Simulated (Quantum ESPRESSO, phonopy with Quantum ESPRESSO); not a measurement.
# HfO2 (Fm-3m): a volume series of phonon spectra, part 7 of 8

Wanted: mode Grüneisen parameters of HfO2 and a free-energy fit over volumes.

Quantum ESPRESSO 7.5; DFT LDA, scalar-relativistic, plane waves, GBRV ultrasoft pseudopotentials.

So far. Step 16 (Lattice dynamics at this volume, V/V0 0.985): The time given is that of the 2 pw.x runs on displaced cells behind this step.

### 17. Self-consistent run, V/V0 1.03

A tight ground state at this cell gives the energy of this member; its pressure is the stress at this cutoff, which can carry an offset from the finite basis.

This step: DFT LDA, scalar-relativistic, plane waves, GBRV ultrasoft pseudopotentials (Quantum ESPRESSO 7.5).

System of this step: HfO2. Symmetry: Fm-3m, No. 225, cubic system. Conventional cell: a = 5.039 Å, b = 5.039 Å, c = 5.039 Å, α = 90.00°, β = 90.00°, γ = 90.00°. Nearest to Hf lie 8 O at 2.18 Å. O has 4 Hf at 2.18 Å nearest. Farther neighbours and most contacts between anions are not listed.

Contents of scf.in:

```
&control
   calculation = 'scf'
   prefix = 'x'
   outdir = './tmp'
   pseudo_dir = './pseudo'
   tprnfor = .true.
   tstress = .true.
/
&system
   ibrav = 0
   nat = 3
   ntyp = 2
   ecutwfc = 45.0
   ecutrho = 270.0
   occupations = 'fixed'
   nbnd = 14
/
&electrons
   conv_thr = 1.0d-12
   mixing_beta = 0.7
   electron_maxstep = 100
/
ATOMIC_SPECIES
 Hf    178.4900  Hf.upf
 O      15.9990  O.upf
CELL_PARAMETERS angstrom
     0.000000000    2.519332149    2.519332149
     2.519332149    0.000000000    2.519332149
     2.519332149    2.519332149    0.000000000
ATOMIC_POSITIONS crystal
 Hf     0.000000000   0.000000000   0.000000000
 O      0.250000000   0.250000000   0.250000000
 O      0.750000000   0.750000000   0.750000000
K_POINTS automatic
 8 8 8 0 0 0
```

Command:

```console
OMP_NUM_THREADS=1 mpirun -n 8 pw.x -nk 8 -in scf.in > scf.out
```

The program printed:

```text
[banner, memory and clock lines left out]
Program PWSCF v.7.5

     Message from routine setup:
     using ibrav=0 with symmetry is DISCOURAGED, use correct ibrav instead

     G-vector sticks info

     bravais-lattice index     =            0
     lattice parameter (alat)  =       6.7329  a.u.
     unit-cell volume          =     215.8156 (a.u.)^3
     number of atoms/cell      =            3
     number of atomic types    =            2
     number of electrons       =        24.00
[...]
atom    3 type  2   force =    -0.00000000   -0.00000000    0.00000000

     Total force =     0.000000     Total SCF correction =     0.000000

     Computing stress (Cartesian axis) and pressure

     negative rho (up, down):  1.168E-01 0.000E+00
          total   stress  (Ry/bohr**3)                   (kbar)     P=      -80.31
[...]
-0.00000000  -0.00054593  -0.00000000           -0.00      -80.31       -0.00
  -0.00000000  -0.00000000  -0.00054593           -0.00       -0.00      -80.31

     XML data file, charge density, pseudopotentials, collected wavefunctions
[key lines of the parts left out:]
!    total energy              =    -223.65749237 Ry
convergence has been achieved in  14 iterations
```

Run time: 3.5 s. Hardware: 8 MPI ranks of Arm Neoverse V1, shared host; 28 s of CPU time.

The run ends at a pressure of -8.03 GPa.

### 18. Zone-centre response

In a polar crystal the Born charges and ε∞ give the long-range dipole term that a finite supercell misses. They are those of this k-mesh and were not tested on a denser one; where the gap is small they converge slowly, and the LO modes with them.

Contents of ph.in:

```
phonons
&inputph
   prefix = 'x'
   outdir = './tmp'
   fildyn = 'x.dyn'
   tr2_ph = 1.0d-18
   epsil = .true.
/
0.000000000 0.000000000 0.000000000
```

scf.in is that of step 17.

Command:

```console
OMP_NUM_THREADS=1 mpirun -n 8 ph.x -nk 8 -in ph.in > ph.out
```

The program printed:

```text
[banner, memory and clock lines left out]
Program PHONON v.7.5

     ./tmp/x.save/

     IMPORTANT: XC functional enforced from input :
     Exchange-correlation= PZ
                           (   1   1   0   0   0   0   0)
     Any further DFT definition will be discarded
     Please, verify this is what you really want

     G-vector sticks info

     negative rho (up, down):  1.168E-01 0.000E+00
     Reading collected, re-writing distributed wavefunctions in ./tmp/

     Number and degeneracy of irreps per q-point
       N         xq(1)         xq(2)         xq(3)   N irreps
[...]
freq (    1) =      -0.202249 [THz] =      -6.746297 [cm-1]
     freq (    2) =      -0.202249 [THz] =      -6.746297 [cm-1]
     freq (    3) =      -0.202249 [THz] =      -6.746297 [cm-1]
[...]
freq (    8) =      17.315168 [THz] =     577.571825 [cm-1]
     freq (    9) =      17.315168 [THz] =     577.571825 [cm-1]
 **************************************************************************

     Mode symmetry, O_h (m-3m)  point group:

     freq (   1-   3) =         -6.7  [cm-1]   --> T_1u G_15  G_4- I
     freq (   4-   6) =        231.1  [cm-1]   --> T_1u G_15  G_4- I
     freq (   7-   9) =        577.6  [cm-1]   --> T_2g G_25' G_5+ R
```

The job ended after 66 s (8 MPI ranks; 8.7 min of CPU time).

The Born charges sum to zero within 0.0011 e; the rest is removed before use. Acoustic frequencies in this log differ from zero by the error of the sum rule, which ph.x does not impose.

### 19. A displaced supercell

One atom (for the harmonic constants) or a pair of atoms (for the cubic ones) is moved by a few hundredths of an ångström; the forces on all atoms give a column of force constants. The threshold is tight because the forces are small.

System of this step: HfO2. The structure is orthorhombic, space group Imm2 (No. 44). The conventional cell has a = 7.126 Å, b = 10.077 Å, c = 7.126 Å, α = 90.00°, β = 90.00°, γ = 90.00°. Hf has 8 O at 2.17 to 2.20 Å nearest. Hf has 8 O at 2.18 Å nearest. Nearest to Hf lie 8 O at 2.18 Å. O has 4 Hf at 2.17 to 2.18 Å nearest. Farther neighbours and most contacts between anions are not listed.

Contents of disp-00001.in:

```
&control
   calculation = 'scf'
   prefix = 'x'
   outdir = './tmp'
   pseudo_dir = './pseudo'
   tprnfor = .true.
   disk_io = 'none'
/
&system
   ibrav = 0
   nat = 24
   ntyp = 2
   ecutwfc = 45.0
   ecutrho = 270.0
   occupations = 'fixed'
   nbnd = 98
/
&electrons
   conv_thr = 1.0d-11
   mixing_beta = 0.7
   electron_maxstep = 100
/
ATOMIC_SPECIES
 Hf    178.4900  Hf.upf
 O      15.9990  O.upf
CELL_PARAMETERS angstrom
     0.000000000    5.038664299    5.038664299
     5.038664299    0.000000000    5.038664299
     5.038664299    5.038664299    0.000000000
ATOMIC_POSITIONS crystal
 Hf     0.002806723   0.000000000   0.000000000
 Hf     0.500000000   0.000000000   0.000000000
 Hf     0.000000000   0.500000000   0.000000000
 Hf     0.500000000   0.500000000   0.000000000
 Hf     0.000000000   0.000000000   0.500000000
 Hf     0.500000000   0.000000000   0.500000000
 Hf     0.000000000   0.500000000   0.500000000
 Hf     0.500000000   0.500000000   0.500000000
 O      0.125000000   0.125000000   0.125000000
 O      0.625000000   0.125000000   0.125000000
 O      0.125000000   0.625000000   0.125000000
 O      0.625000000   0.625000000   0.125000000
 O      0.125000000   0.125000000   0.625000000
 O      0.625000000   0.125000000   0.625000000
 O      0.125000000   0.625000000   0.625000000
 O      0.625000000   0.625000000   0.625000000
 O      0.375000000   0.375000000   0.375000000
 O      0.875000000   0.375000000   0.375000000
 O      0.375000000   0.875000000   0.375000000
 O      0.875000000   0.875000000   0.375000000
 O      0.375000000   0.375000000   0.875000000
 O      0.875000000   0.375000000   0.875000000
 O      0.375000000   0.875000000   0.875000000
 O      0.875000000   0.875000000   0.875000000
K_POINTS automatic
 3 3 3 0 0 0
```

Command:

```console
OMP_NUM_THREADS=1 mpirun -n 4 pw.x -nk 4 -in disp-00001.in > disp-00001.out
```

The program printed:

```text
[banner, memory and clock lines left out]
Program PWSCF v.7.5

     Message from routine setup:
     using ibrav=0 with symmetry is DISCOURAGED, use correct ibrav instead

     G-vector sticks info

     bravais-lattice index     =            0
     lattice parameter (alat)  =      13.4657  a.u.
     unit-cell volume          =    1726.5250 (a.u.)^3
     number of atoms/cell      =           24
     number of atomic types    =            2
     number of electrons       =       192.00
[...]
atom    1 type  1   force =    -0.00000000   -0.00802048   -0.00802048
     atom    2 type  1   force =    -0.00000000    0.00499532    0.00499532
     atom    3 type  1   force =     0.00244268   -0.00246544    0.00255208
[...]
atom   23 type  2   force =     0.00045911    0.00044059    0.00044059
     atom   24 type  2   force =    -0.00063007    0.00024387    0.00024387

     Total force =     0.016287     Total SCF correction =     0.000007
     Message from routine punch:
     Nothing written, as per user request (disk_io='none')
[key lines of the parts left out:]
!    total energy              =   -1789.25967410 Ry
convergence has been achieved in  17 iterations
```

The job ended after 2.4 min (4 MPI ranks).

### 20. Lattice dynamics at this volume, V/V0 1.03

This step: DFT LDA, scalar-relativistic, plane waves, GBRV ultrasoft pseudopotentials (phonopy with Quantum ESPRESSO 4.10.0 / 7.5).

Wall time 3.5 min (8 threads).

Phonopy, LO-TO term from ph.x's tensors. Phonon branches along the path, in cm⁻¹:

```
    point  branch 1  branch 2  branch 3  branch 4  branch 5  branch 6  branch 7  branch 8  branch 9
        Γ         0         0         0       232       232       578       578       578       618
  halfway        72        72       191       280       280       388       575       575       657
        X      -227        96        96       254       303       303       559       559       690
  halfway      -196        96       111       242       312       317       556       564       682
        U       -72        98       142       214       338       350       542       574       660
jump to K       -72        98       142       214       338       350       542       574       660
  halfway        93        94       160       268       405       487       493       591       607
        Γ         0         0         0       232       232       578       578       578       618
  halfway        79        79       137       333       333       541       541       543       600
        L        88        88       188       401       401       502       513       513       587
  halfway        94       144       185       294       303       447       497       605       610
        W        97       167       170       183       183       466       466       629       630
  halfway      -162        96       126       233       274       364       536       581       673
        X      -227        96        96       254       303       303       559       559       690
```

The phonon branches as a text plot (rows in cm⁻¹):

```
    671 |     *************                                 *****
    633 |*****             ***     ******              *****
    595 |*****             ************* **************     **
    556 | *   *************        ***  *****     ***         ***
    518 |  **              *     **          *********      **
    480 |    *              **  *                 **  ******
    442 |                     **                    *****  *
    404 |     **            **  *              *****        *
    365 |                 **     **          **     **       *
    327 |              ****                 *        *        **
    289 |     *********            **      *          *      ****
    251 |*****    *******     *************            *    *****
    213 |       **       ** **                          *  **
    174 |     **           ******            ***************
    136 |    *          ******** **         *        **    ***
     98 |  **   *********************      **********************
     60 | ******                 *****   ***
     22 | *                          *  *
    -17 |*                            **                    *
    -55 |                 *
    -93 |
   -131 |                *
   -169 |          **   *                                    *
   -208 |            ***                                      ***
         Γ           X  U|K            Γ         L        W     X
```

The lowest frequency on the path is -227 cm⁻¹, so the cell is unstable here and gives no valid free energy. The highest zone-centre mode (no LO–TO term) moved by -4.5 % for a volume change of +3.0 %.

The time given is that of the 2 pw.x runs on displaced cells behind this step.

### 21. Ground state at this cell, V/V0 0.97

A tight ground state at this cell gives the energy of this member; its pressure is the stress at this cutoff, which can carry an offset from the finite basis.

This step: DFT LDA, scalar-relativistic, plane waves, GBRV ultrasoft pseudopotentials (Quantum ESPRESSO 7.5).

System of this step: HfO2. The structure is cubic, space group Fm-3m (No. 225). Conventional cell: a = 4.939 Å, b = 4.939 Å, c = 4.939 Å, α = 90.00°, β = 90.00°, γ = 90.00°. Hf has 8 O at 2.14 Å nearest. Nearest to O lie 4 Hf at 2.14 Å. Farther neighbours and most contacts between anions are not listed.

Changes to scf.in since step 18:

```diff
@@ -26,5 +26,5 @@
 CELL_PARAMETERS angstrom
-     0.000000000    2.519332149    2.519332149
-     2.519332149    0.000000000    2.519332149
-     2.519332149    2.519332149    0.000000000
+     0.000000000    2.469431206    2.469431206
+     2.469431206    0.000000000    2.469431206
+     2.469431206    2.469431206    0.000000000
 ATOMIC_POSITIONS crystal
```

Command:

```console
OMP_NUM_THREADS=1 mpirun -n 8 pw.x -nk 8 -in scf.in > scf.out
```

The program printed:

```text
[banner, memory and clock lines left out]
Program PWSCF v.7.5

     Message from routine setup:
     using ibrav=0 with symmetry is DISCOURAGED, use correct ibrav instead

     G-vector sticks info

     bravais-lattice index     =            0
     lattice parameter (alat)  =       6.5995  a.u.
     unit-cell volume          =     203.2438 (a.u.)^3
     number of atoms/cell      =            3
     number of atomic types    =            2
     number of electrons       =        24.00
[...]
atom    3 type  2   force =     0.00000000    0.00000000    0.00000000

     Total force =     0.000000     Total SCF correction =     0.000000

     Computing stress (Cartesian axis) and pressure

     negative rho (up, down):  1.162E-01 0.000E+00
          total   stress  (Ry/bohr**3)                   (kbar)     P=       93.92
[...]
-0.00000000   0.00063847  -0.00000000           -0.00       93.92       -0.00
  -0.00000000  -0.00000000   0.00063847           -0.00       -0.00       93.92

     XML data file, charge density, pseudopotentials, collected wavefunctions
[key lines of the parts left out:]
!    total energy              =    -223.65692869 Ry
convergence has been achieved in  13 iterations
```

Elapsed: 3.2 s, on 8 MPI ranks.

The run ends at a pressure of 9.39 GPa.

### 22. Born charges and dielectric tensor

In a polar crystal the Born charges and ε∞ give the long-range dipole term that a finite supercell misses. They are those of this k-mesh and were not tested on a denser one; where the gap is small they converge slowly, and the LO modes with them.

ph.in is that of step 18.

scf.in is that of step 21.

Command:

```console
OMP_NUM_THREADS=1 mpirun -n 8 ph.x -nk 8 -in ph.in > ph.out
```

The program printed:

```text
[banner, memory and clock lines left out]
Program PHONON v.7.5

     ./tmp/x.save/

     IMPORTANT: XC functional enforced from input :
     Exchange-correlation= PZ
                           (   1   1   0   0   0   0   0)
     Any further DFT definition will be discarded
     Please, verify this is what you really want

     G-vector sticks info

     negative rho (up, down):  1.162E-01 0.000E+00
     Reading collected, re-writing distributed wavefunctions in ./tmp/

     Number and degeneracy of irreps per q-point
       N         xq(1)         xq(2)         xq(3)   N irreps
[...]
freq (    1) =      -0.264458 [THz] =      -8.821381 [cm-1]
     freq (    2) =      -0.264458 [THz] =      -8.821381 [cm-1]
     freq (    3) =      -0.264458 [THz] =      -8.821381 [cm-1]
[...]
freq (    8) =      18.983627 [THz] =     633.225645 [cm-1]
     freq (    9) =      18.983627 [THz] =     633.225645 [cm-1]
 **************************************************************************

     Mode symmetry, O_h (m-3m)  point group:

     freq (   1-   3) =         -8.8  [cm-1]   --> T_1u G_15  G_4- I
     freq (   4-   6) =        294.0  [cm-1]   --> T_1u G_15  G_4- I
     freq (   7-   9) =        633.2  [cm-1]   --> T_2g G_25' G_5+ R
```

Elapsed: 62 s, on 8 MPI ranks; 8.2 min of CPU time.

The Born charges sum to zero within 0.0013 e; the rest is removed before use. Acoustic frequencies in this log differ from zero by the error of the sum rule, which ph.x does not impose.

### 23. Forces on a displaced cell

One atom (for the harmonic constants) or a pair of atoms (for the cubic ones) is moved by a few hundredths of an ångström; the forces on all atoms give a column of force constants. The threshold is tight because the forces are small.

System of this step: HfO2. The structure is orthorhombic, space group Imm2 (No. 44). The conventional cell has a = 6.985 Å, b = 9.878 Å, c = 6.985 Å, α = 90.00°, β = 90.00°, γ = 90.00°. Nearest to Hf lie 8 O at 2.12 to 2.15 Å. Nearest to Hf lie 8 O at 2.14 Å. Hf has 8 O at 2.14 Å nearest. Nearest to O lie 4 Hf at 2.12 to 2.14 Å. Farther neighbours and most contacts between anions are not listed.

Changes to disp-00001.in since step 19:

```diff
@@ -26,7 +26,7 @@
 CELL_PARAMETERS angstrom
-     0.000000000    5.038664299    5.038664299
-     5.038664299    0.000000000    5.038664299
-     5.038664299    5.038664299    0.000000000
+     0.000000000    4.938862412    4.938862412
+     4.938862412    0.000000000    4.938862412
+     4.938862412    4.938862412    0.000000000
 ATOMIC_POSITIONS crystal
- Hf     0.002806723   0.000000000   0.000000000
+ Hf     0.002863440   0.000000000   0.000000000
  Hf     0.500000000   0.000000000   0.000000000
```

Command:

```console
OMP_NUM_THREADS=1 mpirun -n 4 pw.x -nk 4 -in disp-00001.in > disp-00001.out
```

The program printed:

```text
[banner, memory and clock lines left out]
Program PWSCF v.7.5

     Message from routine setup:
     using ibrav=0 with symmetry is DISCOURAGED, use correct ibrav instead

     G-vector sticks info

     bravais-lattice index     =            0
     lattice parameter (alat)  =      13.1990  a.u.
     unit-cell volume          =    1625.9507 (a.u.)^3
     number of atoms/cell      =           24
     number of atomic types    =            2
     number of electrons       =       192.00
[...]
atom    1 type  1   force =     0.00000000   -0.01034731   -0.01034731
     atom    2 type  1   force =     0.00000000    0.00541648    0.00541648
     atom    3 type  1   force =     0.00265660   -0.00262625    0.00275914
[...]
atom   23 type  2   force =    -0.00013910    0.00099437    0.00099437
     atom   24 type  2   force =    -0.00008435    0.00075527    0.00075527

     Total force =     0.019380     Total SCF correction =     0.000002
     Message from routine punch:
     Nothing written, as per user request (disk_io='none')
[key lines of the parts left out:]
!    total energy              =   -1789.25519154 Ry
convergence has been achieved in  18 iterations
```

Wall time 2.5 min (4 MPI ranks).

[end of part 7 of 8]

[Logs are printed without paths, hosts, clocks, repeated set-up lines and the standing remarks that a program may print on its own settings, such as how far it seeks lower states.]

[Hosts, paths, dates, database ids (printed as entryN), source tags and the programs' standing remarks are cut or masked in the printed files.]

[A step with changed settings may run another functional than the one named; its input shows which.]

[Of the runs on displaced cells, only some may be shown.]
